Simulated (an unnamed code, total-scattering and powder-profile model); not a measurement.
# Na3Sc: what the settings do to G(r)

Space group Fm-3m (no. 225), a = 8.0266 Å.

| site | atom | x | y | z |
| --- | --- | --- | --- | --- |
| 4a | Sc | 0 | 0 | 0 |
| 4b | Na | 1/2 | 0 | 0 |
| 8c | Na | 1/4 | 1/4 | 3/4 |

The structure is made up (other elements in a known structure type) and was relaxed with DFT (PBE) in that symmetry; it need not be stable.

Simulated PDF in the usual small-box form: Gaussian pair peaks weighted by bi bj/⟨b⟩² (atomic numbers for X-rays), the baseline −4πρ₀r, resolution damping and a Fourier cut at Qmax. Base settings: neutron weights, Uiso Sc 0.0085, Na 0.01 Å², Qmax 35 Å⁻¹, Qdamp 0.02 Å⁻¹, Qbroad 0 Å⁻¹, δ₂ 2.5 Å², r up to 10.0 Å.

Maxima of clear prominence from the shortest distance on (24 at most), r in Å (G in Å⁻²): 3.47 (5.1), 4.01 (2.5), 5.67 (7.1), 6.66 (6.9), 8.02 (0.1), 8.85 (6.1), 9.83 (6.6).

Change: Qmax to 16.

Maxima: 3.48 (4.9), 4.01 (2.5), 5.68 (6.8), 6.67 (6.6), 8.02 (-0.1), 8.86 (6.3), 9.83 (6.4). Against the base, the maximum nearest 3.47 Å goes from 5.1 to 4.9 Å⁻² (shells may merge or split there), the r.m.s. of G beyond 7.0 Å goes from 3.13 to 3.12 and the largest change of G is +0.3 Å⁻², at 5.5 Å. Qmax sets the resolution: a lower cut widens all peaks alike and adds ripples of period 2π/Qmax.

Change: the radiation to x-rays.

Maxima: 3.47 (5.9), 4.01 (3.0), 5.67 (4.9), 6.66 (8.0), 8.02 (-0.6), 8.85 (7.3), 9.83 (4.2). Against the base, the maximum nearest 3.47 Å goes from 5.1 to 5.9 Å⁻² (shells may merge or split there), the r.m.s. of G beyond 7.0 Å goes from 3.13 to 3.14 and the largest change of G is -2.4 Å⁻², at 9.8 Å. Distances stay, weights change with bi bj.

Change: Qdamp to 0.08.

Maxima: 3.47 (4.9), 4.01 (2.4), 5.67 (6.5), 6.66 (6.0), 8.02 (0.1), 8.85 (4.8), 9.83 (4.9). Against the base, the maximum nearest 3.47 Å goes from 5.1 to 4.9 Å⁻² (shells may merge or split there), the r.m.s. of G beyond 7.0 Å goes from 3.13 to 2.46 and the largest change of G is -1.6 Å⁻², at 9.8 Å. Qdamp scales G by exp(−(Qdamp r)²/2), so it lowers the near peaks least.

Change: δ₂ to 0.

Maxima: 3.47 (4.4), 4.01 (2.2), 5.67 (6.8), 6.66 (6.7), 8.02 (0.1), 8.85 (6.1), 9.83 (6.5). Against the base, the maximum nearest 3.47 Å goes from 5.1 to 4.4 Å⁻² (shells may merge or split there), the r.m.s. of G beyond 7.0 Å goes from 3.13 to 3.10 and the largest change of G is -0.7 Å⁻², at 3.5 Å. δ₂ narrows mostly the nearest peaks, as correlated motion does.

**Question.** One more setting was changed from the base, and the maxima became 3.44 (2.5), 4.77 (-1.4), 5.67 (4.9), 6.69 (5.1), 7.93 (-0.5), 8.85 (5.6), 9.86 (3.2). Which, and how?

Against the base, the maximum nearest 3.47 Å goes from 5.1 to 2.5 Å⁻² (shells may merge or split there), the r.m.s. of G beyond 7.0 Å goes from 3.13 to 2.73, the largest change of G is -3.4 Å⁻², at 9.8 Å and the ripple well below the shortest distance goes from 0.00 to 0.36. The change: Qmax to 8. Qmax sets the resolution: a lower cut widens all peaks alike and adds ripples of period 2π/Qmax.

Measured cost of a run of the study that this comes from (unnamed code, cell relaxation, PBE, Na3Sc, 4 atoms, k-mesh 6×6×6, cutoff 420 eV): 3.8 s on 4 threads of Intel Xeon Platinum 8488C (Sapphire Rapids), shared host.

[A formula made up here can match a known compound.]
